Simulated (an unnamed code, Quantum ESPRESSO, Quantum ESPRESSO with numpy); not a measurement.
# LaSb (invented, zincblende type): band edges in two programs, part 2 of 4

How far can the band-edge numbers of LaSb (invented, zincblende type) be trusted? Compute them twice, with different programs.

Quantum ESPRESSO 7.5 and the unnamed code; DFT PBE, scalar-relativistic, plane waves, GBRV ultrasoft pseudopotentials (the session's first sound run).

So far. Step 2 (Ground state, Quantum ESPRESSO): At this level the gap is 1.33 eV on the k-mesh of the self-consistent run, which can miss the band edges.

## (3) Bands over the whole zone, Quantum ESPRESSO

A mesh of 16×16×16 points at fixed density shows where the extrema lie and feeds the interpolation.

Input file nscf.in:

```
 &control
  verbosity = 'high'
    calculation='nscf',
    prefix='x',
    outdir='./tmp',
    pseudo_dir='./pseudo',
 /
 &system
  nbnd = 21
    ibrav=0,
    nat=2,
    ntyp=2,
    ecutwfc=40.0,
    ecutrho=240.0,
    occupations='fixed',
 /
 &electrons
  diago_full_acc = .true.
  diago_thr_init = 1.0d-9
    conv_thr=1.0d-12,
    mixing_beta=0.7,
    electron_maxstep=100,
 /
ATOMIC_SPECIES
 La    138.9055  La.upf
 Sb    121.7600  Sb.upf
CELL_PARAMETERS angstrom
     0.000000000    3.639674833    3.639674833
     3.639674833    0.000000000    3.639674833
     3.639674833    3.639674833    0.000000000
ATOMIC_POSITIONS crystal
 La     0.000000000   0.000000000   0.000000000
 Sb     0.250000000   0.250000000   0.250000000
K_POINTS automatic
 16 16 16 0 0 0
```

Command:

```bash
$ OMP_NUM_THREADS=1 mpirun -n 4 pw.x -nk 4 -in nscf.in > nscf.out
```

The log of the run:

```text
[banner, memory and clock lines left out]
Program PWSCF v.7.5

     Atomic positions and unit cell read from directory:
     ./tmp/x.save/

     Message from routine setup:
     using ibrav=0 with symmetry is DISCOURAGED, use correct ibrav instead

     G-vector sticks info

     bravais-lattice index     =            0
     lattice parameter (alat)  =       9.7269  a.u.
     unit-cell volume          =     650.7503 (a.u.)^3
     number of atoms/cell      =            2
     number of atomic types    =            2
     number of electrons       =        26.00
     number of Kohn-Sham states=           21
     kinetic-energy cutoff     =      40.0000  Ry
     charge density cutoff     =     240.0000  Ry
     Exchange-correlation=  SLA  PW   PBX  PBC
                           (   1   4   3   4   0   0   0)

     celldm(1)=   9.726945  celldm(2)=   0.000000  celldm(3)=   0.000000
     celldm(4)=   0.000000  celldm(5)=   0.000000  celldm(6)=   0.000000

     crystal axes: (cart. coord. in units of alat)
               a(1) = (   0.000000   0.707107   0.707107 )
               a(2) = (   0.707107   0.000000   0.707107 )
               a(3) = (   0.707107   0.707107   0.000000 )

     reciprocal axes: (cart. coord. in units 2 pi/alat)
               b(1) = ( -0.707107  0.707107  0.707107 )
               b(2) = (  0.707107 -0.707107  0.707107 )
               b(3) = (  0.707107  0.707107 -0.707107 )

     PseudoPot. # 1 for La read from file:
     ./pseudo/La.upf
     Pseudo is Ultrasoft + core correction, Zval = 11.0
     Using radial grid of  995 points,  8 beta functions with:
                l(1) =   0
                l(2) =   0
                l(3) =   1
                l(4) =   1
                l(5) =   2
                l(6) =   2
                l(7) =   3
                l(8) =   3
     Q(r) pseudized with  8 coefficients,  rinner =    1.700   1.700   1.700
                                                       1.700   1.700   1.700
                                                       1.700

     PseudoPot. # 2 for Sb read from file:
     ./pseudo/Sb.upf
     Pseudo is Ultrasoft + core correction, Zval = 15.0
     Using radial grid of  891 points,  6 beta functions with:
                l(1) =   0
                l(2) =   0
                l(3) =   1
                l(4) =   1
                l(5) =   2
                l(6) =   2
     Q(r) pseudized with  8 coefficients,  rinner =    1.350   1.350   1.350
                                                       1.350   1.350

     atomic species   valence    mass     pseudopotential
     La               11.00   138.90550     La( 1.00)
     Sb               15.00   121.76000     Sb( 1.00)

     24 Sym. Ops. (no inversion) found

   Cartesian axes

     site n.     atom                  positions (alat units)
         1        La     tau(   1) = (   0.0000000   0.0000000   0.0000000  )
         2        Sb     tau(   2) = (   0.3535534   0.3535534   0.3535534  )

   Crystallographic axes

     site n.     atom                  positions (cryst. coord.)
         1        La     tau(   1) = (  0.0000000  0.0000000  0.0000000  )
         2        Sb     tau(   2) = (  0.2500000  0.2500000  0.2500000  )

     number of k points=   145
                       cart. coord. in units 2pi/alat
        k(    1) = (   0.0000000   0.0000000   0.0000000), wk =   0.0004883
        k(    2) = (   0.0441942   0.0441942  -0.0441942), wk =   0.0039062
        k(    3) = (   0.0883883   0.0883883  -0.0883883), wk =   0.0039062
        k(    4) = (   0.1325825   0.1325825  -0.1325825), wk =   0.0039062
        k(    5) = (   0.1767767   0.1767767  -0.1767767), wk =   0.0039062
        k(    6) = (   0.2209709   0.2209709  -0.2209709), wk =   0.0039062
        [...]

                       cryst. coord.
        k(    1) = (   0.0000000   0.0000000   0.0000000), wk =   0.0004883
        k(    2) = (   0.0000000   0.0000000   0.0625000), wk =   0.0039062
        k(    3) = (   0.0000000   0.0000000   0.1250000), wk =   0.0039062
        k(    4) = (  -0.0000000  -0.0000000   0.1875000), wk =   0.0039062
        k(    5) = (   0.0000000   0.0000000   0.2500000), wk =   0.0039062
        k(    6) = (   0.0000000   0.0000000   0.3125000), wk =   0.0039062
        [...]

     Dense  grid:    40821 G-vectors     FFT dimensions: (  48,  48,  48)

     Smooth grid:    22219 G-vectors     FFT dimensions: (  40,  40,  40)

     Check: negative core charge=   -0.000004

     The potential is recalculated from file :
     ./tmp/x.save/charge-density

     negative rho (up, down):  5.119E-02 0.000E+00
     Starting wfcs are   29 randomized atomic wfcs

     Band Structure Calculation
     Davidson diagonalization with overlap

     Computing kpt #:     1  of    37 on this pool

     Computing kpt #:     2  of    37 on this pool

     Computing kpt #:     3  of    37 on this pool

     Computing kpt #:     4  of    37 on this pool

     Computing kpt #:     5  of    37 on this pool

     Computing kpt #:     6  of    37 on this pool

     Computing kpt #:     7  of    37 on this pool

     Computing kpt #:     8  of    37 on this pool

     Computing kpt #:     9  of    37 on this pool

     Computing kpt #:    10  of    37 on this pool

     Computing kpt #:    11  of    37 on this pool

     Computing kpt #:    12  of    37 on this pool

     Computing kpt #:    13  of    37 on this pool

     Computing kpt #:    14  of    37 on this pool

     Computing kpt #:    15  of    37 on this pool

     Computing kpt #:    16  of    37 on this pool

[...]
Computing kpt #:    30  of    37 on this pool

     Computing kpt #:    31  of    37 on this pool

     Computing kpt #:    32  of    37 on this pool

     Computing kpt #:    33  of    37 on this pool

     Computing kpt #:    34  of    37 on this pool

     Computing kpt #:    35  of    37 on this pool

     Computing kpt #:    36  of    37 on this pool

     Computing kpt #:    37  of    37 on this pool

     ethr =  1.00E-09,  avg # of iterations = 45.3

     End of band structure calculation

          k = 0.0000 0.0000 0.0000 (  2733 PWs)   bands (ev):

   -27.0886 -21.4201 -21.4201 -21.4201 -21.4035 -21.4035 -10.6953 -10.6953
   -10.6953  -2.2620   4.6223   4.6223   4.6223   7.2166   7.8584   7.8584
     7.8584   7.9422   7.9422   7.9422   8.0129

          k = 0.0442 0.0442-0.0442 (  2737 PWs)   bands (ev):

   -27.0885 -21.4201 -21.4201 -21.4199 -21.4035 -21.4035 -10.7001 -10.6959
   -10.6959  -2.2453   4.5833   4.6358   4.6358   7.2725   7.8436   7.8436
     7.8565   7.9301   7.9301   7.9423   8.0258

          k = 0.0884 0.0884-0.0884 (  2755 PWs)   bands (ev):

   -27.0882 -21.4200 -21.4200 -21.4193 -21.4035 -21.4035 -10.7139 -10.6977
   -10.6977  -2.1977   4.4893   4.6737   4.6737   7.4020   7.8009   7.8009
     7.8515   7.9182   7.9182   7.9428   8.0488

          k = 0.1326 0.1326-0.1326 (  2767 PWs)   bands (ev):

   -27.0878 -21.4199 -21.4199 -21.4184 -21.4035 -21.4035 -10.7344 -10.7005
   -10.7005  -2.1269   4.3865   4.7289   4.7289   7.5308   7.7525   7.7525
     7.8451   7.9148   7.9148   7.9436   8.0760

     [... levels at further points cut ...]
          k =-0.7071 0.3536 0.0000 (  2780 PWs)   bands (ev):

   -27.0853 -21.4190 -21.4187 -21.4132 -21.4036 -21.4033 -10.8108 -10.7496
   -10.7357  -1.6825   4.5320   4.5956   5.5407   6.8491   7.6977   7.7931
     7.8445   7.8904   7.9407   8.0091   8.0345

     highest occupied, lowest unoccupied level (ev):     5.5407    6.8491

     XML data file, pseudopotentials, collected wavefunctions
```

Numbers from this step:

| Quantity | Value |
| --- | --- |
| gap on the band mesh | 1.308 eV |

## (4) Effective masses, Quantum ESPRESSO

The curvature is taken from levels at small steps around each extremum, in 13 directions and at two step lengths.

bands.in, as its differences from nscf.in of step 3:

```diff
@@ -2,3 +2,3 @@
   verbosity = 'high'
-    calculation='nscf',
+    calculation='bands',
     prefix='x',
@@ -33,3 +33,12 @@
  Sb     0.250000000   0.250000000   0.250000000
-K_POINTS automatic
- 16 16 16 0 0 0
+K_POINTS crystal
+ 212
+   0.250000000 -0.500000000 -0.250000000 1
+   0.250000000 -0.476829110 -0.226829110 1
+   0.273170890 -0.500000000 -0.226829110 1
+   0.273170890 -0.476829110 -0.250000000 1
+   0.266384293 -0.483615707 -0.217231414 1
+   0.233615707 -0.483615707 -0.250000000 1
+   0.266384293 -0.467231414 -0.233615707 1
+   0.233615707 -0.500000000 -0.233615707 1
+      [... 204 more points cut here ...]
```

Command:

```bash
$ OMP_NUM_THREADS=1 mpirun -n 4 pw.x -nk 4 -in bands.in > bands.out
```

The log of the run:

```text
[banner, memory and clock lines left out]
Program PWSCF v.7.5

     Atomic positions and unit cell read from directory:
     ./tmp/x.save/

     Message from routine setup:
     using ibrav=0 with symmetry is DISCOURAGED, use correct ibrav instead

     G-vector sticks info

     bravais-lattice index     =            0
     lattice parameter (alat)  =       9.7269  a.u.
     unit-cell volume          =     650.7503 (a.u.)^3
     number of atoms/cell      =            2
     number of atomic types    =            2
     number of electrons       =        26.00
     number of Kohn-Sham states=           21
     kinetic-energy cutoff     =      40.0000  Ry
     charge density cutoff     =     240.0000  Ry
     Exchange-correlation=  SLA  PW   PBX  PBC
                           (   1   4   3   4   0   0   0)

     celldm(1)=   9.726945  celldm(2)=   0.000000  celldm(3)=   0.000000
     celldm(4)=   0.000000  celldm(5)=   0.000000  celldm(6)=   0.000000

     crystal axes: (cart. coord. in units of alat)
               a(1) = (   0.000000   0.707107   0.707107 )
               a(2) = (   0.707107   0.000000   0.707107 )
               a(3) = (   0.707107   0.707107   0.000000 )

     reciprocal axes: (cart. coord. in units 2 pi/alat)
               b(1) = ( -0.707107  0.707107  0.707107 )
               b(2) = (  0.707107 -0.707107  0.707107 )
               b(3) = (  0.707107  0.707107 -0.707107 )

     PseudoPot. # 1 for La read from file:
     ./pseudo/La.upf
     Pseudo is Ultrasoft + core correction, Zval = 11.0
     Using radial grid of  995 points,  8 beta functions with:
                l(1) =   0
                l(2) =   0
                l(3) =   1
                l(4) =   1
                l(5) =   2
                l(6) =   2
                l(7) =   3
                l(8) =   3
     Q(r) pseudized with  8 coefficients,  rinner =    1.700   1.700   1.700
                                                       1.700   1.700   1.700
                                                       1.700

     PseudoPot. # 2 for Sb read from file:
     ./pseudo/Sb.upf
     Pseudo is Ultrasoft + core correction, Zval = 15.0
     Using radial grid of  891 points,  6 beta functions with:
                l(1) =   0
                l(2) =   0
                l(3) =   1
                l(4) =   1
                l(5) =   2
                l(6) =   2
     Q(r) pseudized with  8 coefficients,  rinner =    1.350   1.350   1.350
                                                       1.350   1.350

     atomic species   valence    mass     pseudopotential
     La               11.00   138.90550     La( 1.00)
     Sb               15.00   121.76000     Sb( 1.00)

     24 Sym. Ops. (no inversion) found

   Cartesian axes

     site n.     atom                  positions (alat units)
         1        La     tau(   1) = (   0.0000000   0.0000000   0.0000000  )
         2        Sb     tau(   2) = (   0.3535534   0.3535534   0.3535534  )

   Crystallographic axes

     site n.     atom                  positions (cryst. coord.)
         1        La     tau(   1) = (  0.0000000  0.0000000  0.0000000  )
         2        Sb     tau(   2) = (  0.2500000  0.2500000  0.2500000  )

     number of k points=   212
                       cart. coord. in units 2pi/alat
        k(    1) = (  -0.7071068   0.3535534   0.0000000), wk =   0.0094340
        k(    2) = (  -0.6743382   0.3535534  -0.0000000), wk =   0.0094340
        k(    3) = (  -0.7071068   0.3863220   0.0000000), wk =   0.0094340
        k(    4) = (  -0.7071068   0.3535534   0.0327686), wk =   0.0094340
        k(    5) = (  -0.6839359   0.3767243   0.0000000), wk =   0.0094340
        k(    6) = (  -0.6839359   0.3303825   0.0000000), wk =   0.0094340
        [...]

                       cryst. coord.
        k(    1) = (   0.2500000  -0.5000000  -0.2500000), wk =   0.0094340
        k(    2) = (   0.2500000  -0.4768291  -0.2268291), wk =   0.0094340
        k(    3) = (   0.2731709  -0.5000000  -0.2268291), wk =   0.0094340
        k(    4) = (   0.2731709  -0.4768291  -0.2500000), wk =   0.0094340
        k(    5) = (   0.2663843  -0.4836157  -0.2172314), wk =   0.0094340
        k(    6) = (   0.2336157  -0.4836157  -0.2500000), wk =   0.0094340
        [...]

     Dense  grid:    40821 G-vectors     FFT dimensions: (  48,  48,  48)

     Smooth grid:    22219 G-vectors     FFT dimensions: (  40,  40,  40)

     Check: negative core charge=   -0.000004

     The potential is recalculated from file :
     ./tmp/x.save/charge-density

     negative rho (up, down):  5.119E-02 0.000E+00
     Starting wfcs are   29 randomized atomic wfcs

     Band Structure Calculation
     Davidson diagonalization with overlap

     Computing kpt #:     1  of    53 on this pool

     Computing kpt #:     2  of    53 on this pool

     Computing kpt #:     3  of    53 on this pool

     Computing kpt #:     4  of    53 on this pool

     Computing kpt #:     5  of    53 on this pool

     Computing kpt #:     6  of    53 on this pool

     Computing kpt #:     7  of    53 on this pool

     Computing kpt #:     8  of    53 on this pool

     Computing kpt #:     9  of    53 on this pool

     Computing kpt #:    10  of    53 on this pool

     Computing kpt #:    11  of    53 on this pool

     Computing kpt #:    12  of    53 on this pool

     Computing kpt #:    13  of    53 on this pool

     Computing kpt #:    14  of    53 on this pool

     Computing kpt #:    15  of    53 on this pool

     Computing kpt #:    16  of    53 on this pool

[...]
Computing kpt #:    46  of    53 on this pool

     Computing kpt #:    47  of    53 on this pool

     Computing kpt #:    48  of    53 on this pool

     Computing kpt #:    49  of    53 on this pool

     Computing kpt #:    50  of    53 on this pool

     Computing kpt #:    51  of    53 on this pool

     Computing kpt #:    52  of    53 on this pool

     Computing kpt #:    53  of    53 on this pool

     ethr =  1.00E-09,  avg # of iterations = 43.3

     End of band structure calculation

          k =-0.7071 0.3536 0.0000 (  2780 PWs)   bands (ev):

   -27.0853 -21.4190 -21.4187 -21.4132 -21.4036 -21.4033 -10.8108 -10.7496
   -10.7357  -1.6825   4.5320   4.5956   5.5407   6.8491   7.6977   7.7931
     7.8445   7.8904   7.9407   8.0091   8.0345

          k =-0.6743 0.3536-0.0000 (  2767 PWs)   bands (ev):

   -27.0853 -21.4190 -21.4187 -21.4132 -21.4036 -21.4033 -10.8107 -10.7497
   -10.7351  -1.6841   4.5343   4.5939   5.5314   6.8571   7.6983   7.7938
     7.8445   7.8905   7.9404   8.0083   8.0353

          k =-0.7071 0.3863 0.0000 (  2768 PWs)   bands (ev):

   -27.0853 -21.4190 -21.4187 -21.4132 -21.4036 -21.4033 -10.8112 -10.7492
   -10.7357  -1.6825   4.4464   4.6862   5.5402   6.8505   7.6980   7.7933
     7.8448   7.8899   7.9411   8.0090   8.0330

          k =-0.7071 0.3536 0.0328 (  2767 PWs)   bands (ev):

   -27.0853 -21.4190 -21.4187 -21.4132 -21.4036 -21.4033 -10.8107 -10.7497
   -10.7351  -1.6841   4.5343   4.5939   5.5314   6.8571   7.6983   7.7938
     7.8445   7.8905   7.9404   8.0083   8.0353

     [... levels at further points cut ...]
          k =-0.6693 0.3157-0.0378 (  2776 PWs)   bands (ev):

   -27.0854 -21.4190 -21.4187 -21.4133 -21.4036 -21.4033 -10.8109 -10.7494
   -10.7343  -1.6866   4.4337   4.7022   5.5156   6.8718   7.7000   7.7948
     7.8449   7.8902   7.9405   8.0067   8.0347

     XML data file, pseudopotentials, collected wavefunctions
```

This step gave:

* gap: 1.308 eV
* least direct gap at the extrema: 1.308 eV

Principal masses from central differences at 0.008 and 0.03 1/Å; none where several bands meet, where no mass tensor could be fitted or where the gap at the point is too small for a parabola; 0.04 and 0.08 1/Å away from Γ, extrapolated to zero step, since the plane-wave count jumps with k; further search points (duplicates, points on the flank of a listed extremum, points without a mass tensor) are left out. Band extrema:

```tsv
band	point	k1	k2	k3	valleys in the zone	degeneracy	E - E_VBM (eV)	direct gap there (eV)	m1 (m_e)	m2 (m_e)	m3 (m_e)	DOS mass of one valley (m_e)	conductivity mass (m_e)	non-parabolicity (1/eV)
conduction	W	0.25	0.5	-0.25	6	1	1.308	1.308	0.765	0.765	4.37	1.37	1.06	-
conduction	Γ-X 0.82	0	0.4093	0.4093	6	1	1.358	1.484	1.18	1.18	1.49	1.27	1.27	-
valence	W	0.25	0.5	-0.25	6	1	0	1.308	0.653	0.653	14	1.82	0.957	-
```

Cartesian directions of the cell. Directional masses, by row:

```tsv
band	point	branch from the edge	offset from the edge (eV)	m along 100 (m_e)	m along 010 (m_e)	m along 001 (m_e)	m along 110 (m_e)	m along 101 (m_e)	m along 011 (m_e)	m along 111 (m_e)
conduction	W	1	0	0.765	4.36	0.765	1.3	0.765	1.3	1.06
conduction	Γ-X 0.82	1	0	1.48	1.18	1.18	1.31	1.31	1.18	1.27
valence	W	1	0	0.653	14	0.653	1.25	0.653	1.25	0.957
```

The refined gap is 1.308 eV, 22 meV under the value on the ground-state mesh, which misses an extremum. Spin–orbit coupling is left out, and with these heavy atoms it can move the edges and change the masses.

## (5) Transport from the interpolated bands, Quantum ESPRESSO

Boltzmann transport with one relaxation time: doping only moves the chemical potential, and τ drops out of the Seebeck and Hall coefficients.

This step: DFT PBE, scalar-relativistic, plane waves, GBRV ultrasoft pseudopotentials (Quantum ESPRESSO with numpy post-processing).

This step gave:

```
hole density-of-states mass at 300 K     : 6.61 m_e, all valleys
electron density-of-states mass at 300 K : 6.76 m_e, all valleys; rough where light
gap used                                 : 1.308 eV
```

Mean of the diagonal. Seebeck coefficient against n-type doping:

```tsv
n-type doping (cm^-3)	300 K (μV/K)	600 K (μV/K)	900 K (μV/K)
1.0e17	-935	-988	-14
1.0e18	-736	-794	-576
3.0e18	-642	-700	-687
1.0e19	-538	-596	-618
3.0e19	-444	-501	-526
1.0e20	-341	-398	-423
3.0e20	-249	-303	-328
1.0e21	-151	-199	-222
```

Mean of the diagonal. The Seebeck coefficient by p-type doping:

```tsv
p-type doping (cm^-3)	300 K (μV/K)	600 K (μV/K)	900 K (μV/K)
1.0e17	913	971	186
1.0e18	714	775	638
3.0e18	620	681	689
1.0e19	516	577	608
3.0e19	421	482	516
1.0e20	318	379	412
3.0e20	225	284	318
1.0e21	126	182	214
```

Settings: bands on 16×16×16 points, 940 star functions (5 a point), sums on 99×99×99; no shift of the gap.

(Part 2 of 4 ends here.)

[Launcher and loader lines and one remark on files are left out of these logs.]

[Logs are printed without paths, hosts, clocks, repeated set-up lines and the standing remarks that a program may print on its own settings, such as how far it seeks lower states.]

[Hosts, paths, dates, database ids (printed as entryN), source tags and the programs' standing remarks are cut or masked in the printed files.]
